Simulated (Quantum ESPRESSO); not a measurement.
# The (110) face of zinc-blende AlP (14-atom slab): surface electronic structure, part 3 of 5

Wanted: the bands by layer, the work function or ionisation potential, and valence spectra of the (110) face of zinc-blende AlP (14-atom slab).

Quantum ESPRESSO 7.5; DFT, PBEsol, plane waves, ultrasoft GBRV pseudopotentials, scalar-relativistic.

So far, gap on the k-mesh (eV): step 2 (relaxing the atoms) 0.935; step 3 (self-consistent run) 0.936.

### Step 5. Projected DOS and spectra

projwfc.x splits the states by atom and shell, which the spectra need, since each shell has its own cross section.

projwfc.in reads:

```
&projwfc
  prefix = 'pes'
  outdir = './tmp'
  filpdos = 'pes'
  ngauss = 0
  degauss = 0.00882
  DeltaE = 0.05
  Emin = -29.72
  Emax = 12.28
/
```

Run with:

```console
$ OMP_NUM_THREADS=1 mpirun -n 4 projwfc.x -in projwfc.in > projwfc.out
```

The log of the run:

```text
[banner, memory and clock lines left out]
Program PROJWFC v.7.5 starts

          URL

     ./tmp/pes.save/

     IMPORTANT: XC functional enforced from input :
     Exchange-correlation= PBESOL
                           (   1   4  10   8   0   0   0)
     Any further DFT definition will be discarded
     Please, verify this is what you really want

     negative rho (up, down):  4.079E-04 0.000E+00

     Gaussian broadening (read from input): ngauss,degauss=   0    0.008820

     Calling projwave ....
     one sub-group per band group will be used

     linear algebra parallelized on   4 procs

  Problem Sizes
  natomwfc =           56
  nx       =           28
  nbnd     =           46
  nkstot   =           20
  npwx     =         4041
  nkb      =          189

     Atomic states used for projection
     (read from pseudopotential files):

     state #   1: atom   1 (P  ), wfc  1 (l=0 m= 1)
     state #   2: atom   1 (P  ), wfc  2 (l=1 m= 1)
     state #   3: atom   1 (P  ), wfc  2 (l=1 m= 2)
     state #   4: atom   1 (P  ), wfc  2 (l=1 m= 3)
     state #   5: atom   2 (Al ), wfc  1 (l=0 m= 1)
     state #   6: atom   2 (Al ), wfc  2 (l=1 m= 1)
     state #   7: atom   2 (Al ), wfc  2 (l=1 m= 2)
     state #   8: atom   2 (Al ), wfc  2 (l=1 m= 3)
     state #   9: atom   3 (Al ), wfc  1 (l=0 m= 1)
     state #  10: atom   3 (Al ), wfc  2 (l=1 m= 1)
     state #  11: atom   3 (Al ), wfc  2 (l=1 m= 2)
     state #  12: atom   3 (Al ), wfc  2 (l=1 m= 3)
     state #  13: atom   4 (P  ), wfc  1 (l=0 m= 1)
     state #  14: atom   4 (P  ), wfc  2 (l=1 m= 1)
     state #  15: atom   4 (P  ), wfc  2 (l=1 m= 2)
     state #  16: atom   4 (P  ), wfc  2 (l=1 m= 3)
     state #  17: atom   5 (Al ), wfc  1 (l=0 m= 1)
     state #  18: atom   5 (Al ), wfc  2 (l=1 m= 1)
     state #  19: atom   5 (Al ), wfc  2 (l=1 m= 2)
     state #  20: atom   5 (Al ), wfc  2 (l=1 m= 3)
     state #  21: atom   6 (P  ), wfc  1 (l=0 m= 1)
     state #  22: atom   6 (P  ), wfc  2 (l=1 m= 1)
     state #  23: atom   6 (P  ), wfc  2 (l=1 m= 2)
     state #  24: atom   6 (P  ), wfc  2 (l=1 m= 3)
     state #  25: atom   7 (Al ), wfc  1 (l=0 m= 1)
     state #  26: atom   7 (Al ), wfc  2 (l=1 m= 1)
     state #  27: atom   7 (Al ), wfc  2 (l=1 m= 2)
     state #  28: atom   7 (Al ), wfc  2 (l=1 m= 3)
     state #  29: atom   8 (P  ), wfc  1 (l=0 m= 1)
     state #  30: atom   8 (P  ), wfc  2 (l=1 m= 1)
     state #  31: atom   8 (P  ), wfc  2 (l=1 m= 2)
     state #  32: atom   8 (P  ), wfc  2 (l=1 m= 3)
[...]
state #  41: atom  11 (Al ), wfc  1 (l=0 m= 1)
     state #  42: atom  11 (Al ), wfc  2 (l=1 m= 1)
     state #  43: atom  11 (Al ), wfc  2 (l=1 m= 2)
     state #  44: atom  11 (Al ), wfc  2 (l=1 m= 3)
     state #  45: atom  12 (P  ), wfc  1 (l=0 m= 1)
     state #  46: atom  12 (P  ), wfc  2 (l=1 m= 1)
     state #  47: atom  12 (P  ), wfc  2 (l=1 m= 2)
     state #  48: atom  12 (P  ), wfc  2 (l=1 m= 3)
     state #  49: atom  13 (Al ), wfc  1 (l=0 m= 1)
     state #  50: atom  13 (Al ), wfc  2 (l=1 m= 1)
     state #  51: atom  13 (Al ), wfc  2 (l=1 m= 2)
     state #  52: atom  13 (Al ), wfc  2 (l=1 m= 3)
     state #  53: atom  14 (P  ), wfc  1 (l=0 m= 1)
     state #  54: atom  14 (P  ), wfc  2 (l=1 m= 1)
     state #  55: atom  14 (P  ), wfc  2 (l=1 m= 2)
     state #  56: atom  14 (P  ), wfc  2 (l=1 m= 3)

 k =   0.0000000000  0.0000000000  0.0000000000
==== e(   1) =   -11.54825 eV ====
     psi = 0.133*[#  29]+0.113*[#  21]+0.113*[#  37]+0.098*[#  25]+0.087*[#  17]
          +0.087*[#  33]+0.074*[#  13]+0.074*[#  45]+0.050*[#   9]+0.050*[#  41]
          +0.021*[#   5]+0.021*[#  49]+0.015*[#   1]+0.015*[#  53]+0.009*[#   6]
          +0.009*[#  50]+0.008*[#  10]+0.008*[#  42]+0.002*[#   2]+0.002*[#  54]
          +0.002*[#  18]+0.002*[#  34]+0.001*[#  14]+0.001*[#  46]
    |psi|^2 = 0.996
==== e(   2) =   -11.19699 eV ====
     psi = 0.147*[#  13]+0.147*[#  45]+0.078*[#   9]+0.078*[#  41]+0.070*[#  21]
          +0.070*[#  37]+0.048*[#  26]+0.045*[#   5]+0.045*[#  49]+0.043*[#   1]
          +0.043*[#  53]+0.042*[#  17]+0.042*[#  33]+0.026*[#  18]+0.026*[#  34]
          +0.010*[#   6]+0.010*[#  50]+0.007*[#  30]+0.005*[#   2]+0.005*[#  54]
          +0.003*[#  22]+0.003*[#  38]
    |psi|^2 = 0.996
==== e(   3) =   -10.58268 eV ====
     psi = 0.155*[#  29]+0.101*[#  13]+0.101*[#  45]+0.075*[#   1]+0.075*[#  53]
          +0.064*[#  18]+0.064*[#  34]+0.055*[#  25]+0.050*[#   5]+0.050*[#  49]
          +0.036*[#   9]+0.036*[#  41]+0.023*[#  10]+0.023*[#  42]+0.016*[#  21]
          +0.016*[#  37]+0.009*[#  22]+0.009*[#  38]+0.005*[#  17]+0.005*[#  33]
          +0.004*[#   2]+0.004*[#  28]+0.004*[#  54]+0.004*[#  14]+0.004*[#  46]
          +0.003*[#  12]+0.003*[#  44]
    |psi|^2 = 0.996
==== e(   4) =    -9.89176 eV ====
     psi = 0.162*[#  21]+0.162*[#  37]+0.119*[#   1]+0.119*[#  53]+0.059*[#  10]
          +0.059*[#  42]+0.058*[#  26]+0.043*[#   5]+0.043*[#  49]+0.028*[#  17]
          +0.028*[#  33]+0.016*[#  20]+0.016*[#  36]+0.012*[#  13]+0.012*[#  45]
          +0.006*[#  14]+0.006*[#  46]+0.006*[#  30]+0.005*[#   8]+0.005*[#  52]
          +0.005*[#   6]+0.005*[#  50]+0.003*[#   9]+0.003*[#  41]+0.003*[#   2]
          +0.003*[#  54]+0.001*[#   4]+0.001*[#  18]+0.001*[#  34]+0.001*[#  56]
          +0.001*[#  12]+0.001*[#  24]+0.001*[#  40]+0.001*[#  44]
    |psi|^2 = 0.996
==== e(   5) =    -9.42260 eV ====
     psi = 0.207*[#  29]+0.135*[#   1]+0.135*[#  53]+0.062*[#  21]+0.062*[#  37]
          +0.049*[#  28]+0.035*[#  10]+0.035*[#  42]+0.025*[#   5]+0.025*[#  49]
[...]
+0.001*[#  54]
    |psi|^2 = 0.997
==== e(   6) =    -9.24786 eV ====
     psi = 0.114*[#  21]+0.114*[#  37]+0.106*[#  13]+0.106*[#  45]+0.103*[#  29]
[...]
+0.012*[#  50]+0.005*[#   5]+0.005*[#  49]
    |psi|^2 = 0.996
==== e(   7) =    -9.23923 eV ====
     psi = 0.145*[#  13]+0.145*[#  45]+0.134*[#   1]+0.134*[#  53]+0.060*[#  21]
[...]
|psi|^2 = 0.996
==== e(   8) =    -5.41200 eV ====
     psi = 0.148*[#  32]+0.124*[#  24]+0.124*[#  40]+0.103*[#  25]+0.085*[#  16]
[...]
|psi|^2 = 0.994
==== e(   9) =    -5.14311 eV ====
     psi = 0.149*[#  16]+0.149*[#  48]+0.097*[#   9]+0.097*[#  41]+0.070*[#  24]
[...]
|psi|^2 = 0.993
==== e(  10) =    -4.63258 eV ====
     psi = 0.107*[#  25]+0.105*[#  22]+0.105*[#  38]+0.072*[#  16]+0.072*[#  48]
[...]
+0.002*[#  36]+0.002*[#  42]+0.001*[#   6]+0.001*[#  50]
    |psi|^2 = 0.992
==== e(  11) =    -4.07229 eV ====
     psi = 0.219*[#  30]+0.091*[#  14]+0.091*[#  46]+0.054*[#  20]+0.054*[#  36]
[...]
+0.021*[#   3]+0.021*[#  55]+0.016*[#   7]+0.016*[#  51]
    |psi|^2 = 0.995
[...]
+0.003*[#   8]+0.003*[#  52]+0.002*[#  16]+0.002*[#  48]
[...]
+0.005*[#  29]+0.004*[#  28]
[...]
+0.039*[#  19]+0.039*[#  35]
[...]
+0.026*[#  23]+0.026*[#  39]+0.010*[#  19]+0.010*[#  35]
[...]
+0.002*[#  12]+0.002*[#  44]+0.001*[#  13]+0.001*[#  45]
[...]
+0.012*[#  11]+0.012*[#  43]+0.006*[#  19]+0.006*[#  35]
[...]
+0.001*[#  41]+0.001*[#  49]
[...]
+0.001*[#  38]
[...]
+0.012*[#  19]+0.012*[#  35]
[...]
+0.008*[#  11]+0.008*[#  43]+0.005*[#   7]+0.005*[#  51]
[...]
+0.002*[#   4]+0.002*[#  56]
[...]
+0.004*[#  50]+0.003*[#  18]+0.003*[#  34]
[...]
+0.002*[#  54]
[...]
+0.002*[#   6]+0.002*[#  14]+0.002*[#  46]+0.002*[#  50]
[...]
+0.001*[#  22]+0.001*[#  38]
[...]
+0.001*[#  56]
[...]
+0.001*[#  17]
[...]
+0.002*[#   8]+0.002*[#  50]+0.002*[#  52]
[...]
+0.008*[#  15]+0.008*[#  47]
[...]
+0.002*[#  49]
[...]
+0.002*[#   3]+0.002*[#  55]
[...]
+0.003*[#  13]+0.003*[#  45]+0.002*[#  16]+0.002*[#  48]
[...]
+0.002*[#  42]+0.002*[#   5]+0.002*[#  49]
[...]
+0.007*[#  21]+0.007*[#  37]+0.002*[#  20]+0.002*[#  36]
[...]
k =   0.0000000000  0.1178510939  0.0000000000
[...]
+0.001*[#  46]
[...]
+0.001*[#  32]+0.001*[#  50]
[...]
+0.001*[#   4]+0.001*[#  24]+0.001*[#  40]+0.001*[#  56]
[...]
+0.002*[#  54]+0.001*[#  14]+0.001*[#  46]
[...]
+0.002*[#  56]
[...]
+0.003*[#  52]+0.002*[#  12]+0.002*[#  44]
[...]
+0.002*[#  42]+0.001*[#  20]+0.001*[#  36]
[...]
+0.003*[#  29]+0.002*[#  21]+0.002*[#  37]
[...]
+0.002*[#   2]+0.002*[#  54]+0.002*[#   6]+0.002*[#  50]
[...]
+0.002*[#  42]
[...]
+0.003*[#  33]+0.002*[#   6]+0.002*[#  50]
[...]
+0.002*[#  33]
[...]
+0.003*[#  28]+0.002*[#   5]+0.002*[#  49]
[...]
+0.002*[#  50]
[...]
+0.038*[#  19]+0.038*[#  35]
[...]
+0.001*[#   8]+0.001*[#  52]+0.001*[#  25]
[...]
+0.002*[#  37]+0.002*[#   9]+0.002*[#  41]
[...]
+0.014*[#  19]+0.014*[#  35]
[...]
+0.001*[#  14]+0.001*[#  46]
[...]
+0.006*[#  50]+0.004*[#  18]+0.004*[#  34]
[...]
+0.001*[#  41]
[...]
+0.002*[#  40]
[...]
+0.002*[#  36]+0.001*[#  12]+0.001*[#  44]
[...]
+0.001*[#  50]
[...]
+0.001*[#  46]+0.001*[#  17]+0.001*[#  33]
[...]
+0.001*[#  41]
[...]
+0.005*[#  41]+0.003*[#  24]+0.003*[#  40]
[...]
+0.001*[#  40]
[...]
k =   0.0000000000  0.2357021877  0.0000000000
[...]
k =   0.0000000000 -0.3535532816  0.0000000000
[...]
+0.004*[#  46]+0.002*[#   5]+0.002*[#  49]
[...]
+0.004*[#  34]+0.003*[#   2]+0.003*[#  54]+0.002*[#  32]
[...]
+0.001*[#  18]+0.001*[#  34]+0.001*[#  54]
[...]
+0.002*[#  41]+0.001*[#   1]+0.001*[#  53]
[...]
+0.001*[#   2]+0.001*[#  13]+0.001*[#  45]+0.001*[#  54]
[...]
psi = 0.
[... cut ...]
#  48]+0.013*[#  22]+0.013*[#  38]
[...]
+0.002*[#  12]+0.002*[#  44]
[...]
+0.001*[#  55]
[...]
+0.002*[#   5]+0.002*[#  49]
[...]
+0.003*[#   5]+0.002*[#  29]+0.003*[#  49]+0.002*[#  27]
[...]
+0.002*[#  19]+0.002*[#  35]+0.001*[#   5]+0.001*[#  49]
[...]
+0.001*[#  34]
[...]
+0.002*[#  27]+0.002*[#  31]+0.001*[#  14]+0.001*[#  46]
[...]
+0.002*[#  40]
[...]
+0.001*[#  10]+0.001*[#  42]
[...]
+0.002*[#  36]+0.001*[#   4]+0.001*[#  56]
[...]
+0.003*[#  13]+0.003*[#  45]+0.002*[#  21]+0.002*[#  37]
[...]
+0.003*[#  36]+0.002*[#  21]+0.002*[#  37]
[...]
+0.001*[#  33]
[...]
+0.002*[#  34]
[...]
+0.002*[#  54]+0.001*[#   7]+0.001*[#  51]
[...]
+0.001*[#  13]+0.001*[#  45]
[...]
+0.002*[#  51]
[...]
+0.001*[#  12]+0.001*[#  44]
[...]
+0.003*[#  15]+0.003*[#  47]+0.001*[#   9]+0.001*[#  41]
[...]
+0.004*[#   5]+0.004*[#  49]+0.001*[#   9]+0.001*[#  41]
    |psi|^2 = 0.681
==== e(  45) =     5.47173 eV ====
     psi = 0.124*[#  27]+0.088*[#  20]+0.088*[#  36]+0.026*[#  18]+0.026*[#  34]
[...]
+0.001*[#  43]+0.001*[#  47]
    |psi|^2 = 0.709
==== e(  46) =     5.65492 eV ====
     psi = 0.073*[#  25]+0.050*[#  10]+0.050*[#  42]+0.048*[#   7]+0.048*[#  51]
[...]
+0.002*[#  28]+0.002*[#  45]
    |psi|^2 = 0.657

 k =  -0.5000000000  0.0000000000  0.0000000000
==== e(   1) =   -10.05824 eV ====
     psi = 0.228*[#  29]+0.174*[#  13]+0.174*[#  45]+0.088*[#  27]+0.064*[#  11]
[...]
+0.001*[#  16]+0.001*[#  48]+0.001*[#  32]
    |psi|^2 = 0.996
==== e(   2) =    -9.93114 eV ====
     psi = 0.277*[#  21]+0.277*[#  37]+0.099*[#  19]+0.099*[#  35]+0.064*[#  25]
[...]
+0.001*[#  54]
    |psi|^2 = 0.996
==== e(   3) =    -9.85765 eV ====
     psi = 0.300*[#  13]+0.300*[#  45]+0.097*[#  11]+0.097*[#  43]+0.021*[#   5]
[...]
+0.004*[#  30]+0.001*[#  16]+0.001*[#  48]
    |psi|^2 = 0.996
==== e(   4) =    -9.59597 eV ====
     psi = 0.259*[#  21]+0.259*[#  37]+0.071*[#  19]+0.071*[#  35]+0.061*[#  26]
          +0.049*[#   1]+0.049*[#  53]+0.034*[#   9]+0.034*[#  41]+0.029*[#   7]
          +0.029*[#  51]+0.010*[#  12]+0.010*[#  44]+0.007*[#  15]+0.007*[#  47]
          +0.004*[#  10]+0.004*[#  42]+0.003*[#   2]+0.003*[#  54]+0.002*[#  22]
          +0.002*[#  38]
    |psi|^2 = 0.996
==== e(   5) =    -9.48648 eV ====
     psi = 0.393*[#  29]+0.133*[#  13]+0.133*[#  45]+0.099*[#  27]+0.057*[#  18]
          +0.057*[#  34]+0.034*[#  11]+0.034*[#  43]+0.009*[#   5]+0.009*[#  49]
          +0.005*[#   8]+0.005*[#  52]+0.004*[#   6]+0.004*[#  17]+0.004*[#  33]
          +0.004*[#  50]+0.002*[#   3]+0.002*[#  55]+0.002*[#  20]+0.002*[#  36]
          +0.001*[#  14]+0.001*[#  46]
    |psi|^2 = 0.996
==== e(   6) =    -9.05278 eV ====
     psi = 0.303*[#   1]+0.303*[#  53]+0.102*[#   7]+0.102*[#  51]+0.032*[#  10]
          +0.032*[#  42]+0.020*[#  21]+0.020*[#  37]+0.016*[#   9]+0.016*[#  41]
          +0.007*[#  25]+0.006*[#   2]+0.006*[#  54]+0.004*[#  19]+0.004*[#  35]
```

Run time: 2.5 s. Hardware: 4 MPI ranks of Arm Neoverse V1, shared host; 10 s of CPU time.

This step gave:

```yaml
zero_of_energy: valence-band maximum
gap_from_the_dos_mesh: 0.936 eV
share_of_occupied_states_in_no_projected_shell: 0.0088 of the occupied states in the window
```

The DOS has structure finer than the step of the table below, so its rows give means over 0.5 eV, whole bins alone (the curve runs from -11.7 to 4.96 eV). Peaks (eV: height): total -4.94: 13.2, -1.84: 12.5, -1.34: 13.8, 3.36: 11.7; P 3p -4.94: 7.13, -1.84: 8.09, -1.34: 9.64, -0.24: 8.93; Al 3p -9.34: 3.09, -1.84: 3.57, -1.34: 3.43, 3.36: 3.46; P 3s -9.34: 7.25, 3.36: 1.13; Al 3s -9.64: 1.02, -4.94: 4.25, 3.36: 2.72, 4.66: 1.53.

The DOS by E, zero at the valence-band maximum; means over each step; values in states/eV/cell:

| E (eV) | total | P 3p | Al 3p | P 3s | Al 3s |
| --- | --- | --- | --- | --- | --- |
| -11.0 | 2.05 | 0.0560 | 0.353 | 1.05 | 0.587 |
| -10.5 | 3.49 | 0.116 | 0.809 | 1.85 | 0.709 |
| -10.0 | 5.94 | 0.170 | 1.50 | 3.41 | 0.838 |
| -9.5 | 9.60 | 0.193 | 2.53 | 6.00 | 0.851 |
| -9.0 | 6.25 | 0.0997 | 1.75 | 4.10 | 0.270 |
| -8.5 | 0.266 | 0.00397 | 0.0755 | 0.179 | 0.00685 |
| -8.0 | 0 | 0 | 0 | 0 | 0 |
| -7.5 | 0 | 0 | 0 | 0 | 0 |
| -7.0 | 0 | 0 | 0 | 0 | 0 |
| -6.5 | 0 | 0 | 0 | 0 | 0 |
| -6.0 | 0.0230 | 0.0116 | 0.00518 | 1.4e-4 | 0.00592 |
| -5.5 | 1.52 | 0.778 | 0.289 | 0.0433 | 0.393 |
| -5.0 | 9.72 | 5.23 | 1.06 | 0.353 | 3.02 |
| -4.5 | 6.79 | 3.61 | 0.747 | 0.439 | 1.93 |
| -4.0 | 3.23 | 1.75 | 0.419 | 0.282 | 0.753 |
| -3.5 | 3.81 | 2.14 | 0.772 | 0.305 | 0.559 |
| -3.0 | 7.61 | 4.54 | 2.05 | 0.333 | 0.618 |
| -2.5 | 7.45 | 4.58 | 2.09 | 0.243 | 0.470 |
| -2.0 | 10.7 | 6.88 | 3.03 | 0.236 | 0.426 |
| -1.5 | 10.5 | 7.19 | 2.73 | 0.149 | 0.284 |
| -1.0 | 11.2 | 8.21 | 2.47 | 0.160 | 0.198 |
| -0.5 | 8.62 | 6.97 | 1.16 | 0.272 | 0.0812 |
| 0.0 | 2.90 | 2.53 | 0.234 | 0.0657 | 0.0175 |
| 0.5 | 0.00354 | 9.2e-4 | 0.00201 | 3.9e-4 | 9.6e-6 |
| 1.0 | 0.162 | 0.0137 | 0.113 | 0.0213 | 0.00120 |
| 1.5 | 1.16 | 0.161 | 0.739 | 0.123 | 0.0343 |
| 2.0 | 2.73 | 0.450 | 1.60 | 0.233 | 0.188 |
| 2.5 | 4.66 | 0.801 | 2.41 | 0.323 | 0.599 |
| 3.0 | 6.96 | 1.19 | 2.64 | 0.659 | 1.42 |
| 3.5 | 9.99 | 2.12 | 2.95 | 0.914 | 2.33 |
| 4.0 | 9.00 | 1.75 | 2.99 | 0.761 | 1.80 |
| 4.5 | 9.38 | 1.55 | 3.79 | 0.721 | 1.26 |

This run's widths, added to any smearing of the DOS itself: Gaussian 0.35 eV, Lorentzian 0.1 eV plus 0.05 an eV of depth. Intensity against binding energy, zero at the valence-band maximum; values in % of the maximum within 13 eV:

| binding energy (eV) | 21.2 eV | 150 eV | 1486.7 eV | 5950 eV |
| --- | --- | --- | --- | --- |
| -1 | 1.67 | 1.76 | 0.836 | 0.469 |
| 0 | 34.2 | 33.3 | 11.7 | 4.30 |
| 1 | 97.1 | 96.8 | 33.7 | 11.7 |
| 2 | 79.4 | 80.6 | 32.7 | 14.1 |
| 3 | 53.5 | 56.5 | 28.4 | 16.2 |
| 4 | 31.4 | 34.2 | 24.0 | 17.4 |
| 5 | 57.0 | 58.4 | 42.7 | 30.4 |
| 6 | 5.04 | 5.88 | 4.85 | 3.79 |
| 7 | 1.80 | 3.28 | 3.87 | 3.57 |
| 8 | 2.16 | 6.80 | 9.71 | 9.54 |
| 9 | 12.3 | 50.4 | 75.7 | 75.4 |
| 10 | 13.6 | 46.6 | 75.5 | 75.3 |
| 11 | 5.57 | 17.8 | 29.3 | 29.1 |

Maxima picked by a test of local sharpness, so broad peaks and shoulders can be missing; peaks within 0.45 eV of a curve's cut are left out. Valence peaks, by row:

| photon energy (eV) | binding energy (eV) | height (% of the maximum within 13 eV) | main shell | its share (%) |
| --- | --- | --- | --- | --- |
| 21.2 | 9.512 | 16.64 | P 3s | 62.29 |
| 21.2 | 4.862 | 61.63 | P 3p | 78.21 |
| 21.2 | 1.862 | 82.57 | P 3p | 94.72 |
| 21.2 | 1.212 | 100 | P 3p | 96.49 |
| 21.2 | 0.4117 | 84.2 | P 3p | 97.78 |
| 150 | 9.412 | 63.34 | P 3s | 81.45 |
| 150 | 4.812 | 63.6 | P 3p | 64.87 |
| 150 | 1.862 | 83.64 | P 3p | 81.37 |
| 150 | 1.212 | 100 | P 3p | 86.02 |
| 1487 | 9.462 | 100 | P 3s | 91.81 |
| 1487 | 4.812 | 46.47 | Al 3s | 51.56 |
| 1487 | 2.912 | 29.06 | P 3p | 48.03 |
| 1487 | 1.912 | 33.2 | P 3p | 64.73 |
| 1487 | 1.212 | 35.29 | P 3p | 74.51 |
| 5950 | 9.462 | 100 | P 3s | 93.94 |
| 5950 | 4.812 | 33.23 | Al 3s | 65.47 |
| 5950 | 2.962 | 16.32 | P 3s | 46.04 |
| 5950 | 1.262 | 12.5 | P 3p | 42.65 |
| 5950 | 0.4117 | 11.6 | P 3s | 52.62 |

Shapes are the site's partial DOS without matrix elements, which overweights lines from ligand s bands. Table of intensity by emission energy less the core level's binding energy, zero at the valence-band maximum; read off at these points; 7 of 10 lines; values in % of the unpolarised maximum:

| emission energy less the core level's binding energy (eV) | P K-beta | P K-beta, E along x | P K-beta, E along y | P K-beta, E along z | P L2,3 | Al K-beta | Al K-beta, E along x |
| --- | --- | --- | --- | --- | --- | --- | --- |
| -11.50 | 0.959 | 0.954 | 0.931 | 0.992 | 10.8 | 9.21 | 9.69 |
| -11.00 | 1.43 | 1.42 | 1.38 | 1.50 | 24.8 | 18.1 | 19.1 |
| -10.50 | 2.01 | 1.98 | 1.93 | 2.11 | 43.1 | 31.2 | 33.2 |
| -10.00 | 2.49 | 2.43 | 2.43 | 2.62 | 70.6 | 47.5 | 50.5 |
| -9.50 | 2.65 | 2.51 | 2.59 | 2.85 | 98.7 | 59.0 | 62.6 |
| -9.00 | 2.35 | 2.23 | 2.22 | 2.59 | 75.5 | 47.4 | 54.1 |
| -8.50 | 2.02 | 2.01 | 1.94 | 2.10 | 23.7 | 22.5 | 27.4 |
| -8.00 | 2.09 | 2.18 | 2.10 | 2.00 | 7.88 | 10.5 | 12.3 |
| -7.50 | 2.54 | 2.70 | 2.60 | 2.33 | 4.11 | 6.58 | 7.45 |
| -7.00 | 3.43 | 3.70 | 3.56 | 3.03 | 2.62 | 5.33 | 5.90 |
| -6.50 | 5.22 | 5.72 | 5.50 | 4.43 | 1.92 | 5.52 | 6.07 |
| -6.00 | 9.64 | 10.8 | 10.4 | 7.70 | 1.68 | 7.94 | 9.02 |
| -5.50 | 22.8 | 25.3 | 25.3 | 17.8 | 2.78 | 17.0 | 19.3 |
| -5.00 | 44.7 | 48.7 | 47.9 | 37.3 | 7.72 | 29.8 | 29.7 |
| -4.74 | 48.0 | 54.0 | 48.7 | 41.3 | 9.17 | 31.1 | 30.1 |
| -4.50 | 44.7 | 50.8 | 43.7 | 39.5 | 9.54 | 29.5 | 28.0 |
| -4.00 | 36.4 | 40.5 | 34.3 | 34.3 | 7.30 | 27.3 | 26.1 |
| -3.50 | 40.8 | 43.9 | 39.7 | 38.8 | 7.26 | 40.2 | 41.0 |
| -3.00 | 56.3 | 58.4 | 55.8 | 54.7 | 7.79 | 66.2 | 65.4 |
| -2.50 | 67.5 | 73.5 | 64.0 | 65.1 | 6.02 | 79.9 | 81.0 |
| -2.00 | 83.8 | 86.2 | 78.7 | 86.4 | 5.66 | 97.8 | 94.1 |
| -1.50 | 94.4 | 96.1 | 90.3 | 96.9 | 3.89 | 97.6 | 98.2 |
| -1.34 | 98.3 | 97.6 | 95.2 | 102 | 4.07 | 96.9 | 97.3 |
| -1.14 | 99.9 | 94.9 | 99.3 | 105 | 4.18 | 91.5 | 91.7 |
| -1.00 | 98.3 | 90.8 | 99.8 | 104 | 4.09 | 84.1 | 85.9 |
| -0.50 | 83.5 | 64.5 | 90.5 | 95.5 | 6.35 | 49.2 | 63.3 |
| 0.00 | 44.8 | 30.4 | 49.1 | 55.0 | 1.70 | 19.8 | 26.0 |
| 0.50 | 14.3 | 11.1 | 15.2 | 16.6 | 0.277 | 7.21 | 8.53 |
| 1.00 | 7.03 | 5.83 | 7.36 | 7.90 | 0.213 | 4.12 | 4.63 |

[end of part 3 of 5]

[Logs are printed without paths, hosts, clocks, repeated set-up lines and the standing remarks that a program may print on its own settings, such as how far it seeks lower states.]

[Hosts, paths, dates, database ids (printed as entryN), source tags and the programs' standing remarks are cut or masked in the printed files.]

[Maps of the electrostatic potential energy from the unnamed code leave out the sawtooth potential of an applied field or a dipole correction, so their vacuum need not be flat; work functions include it.]
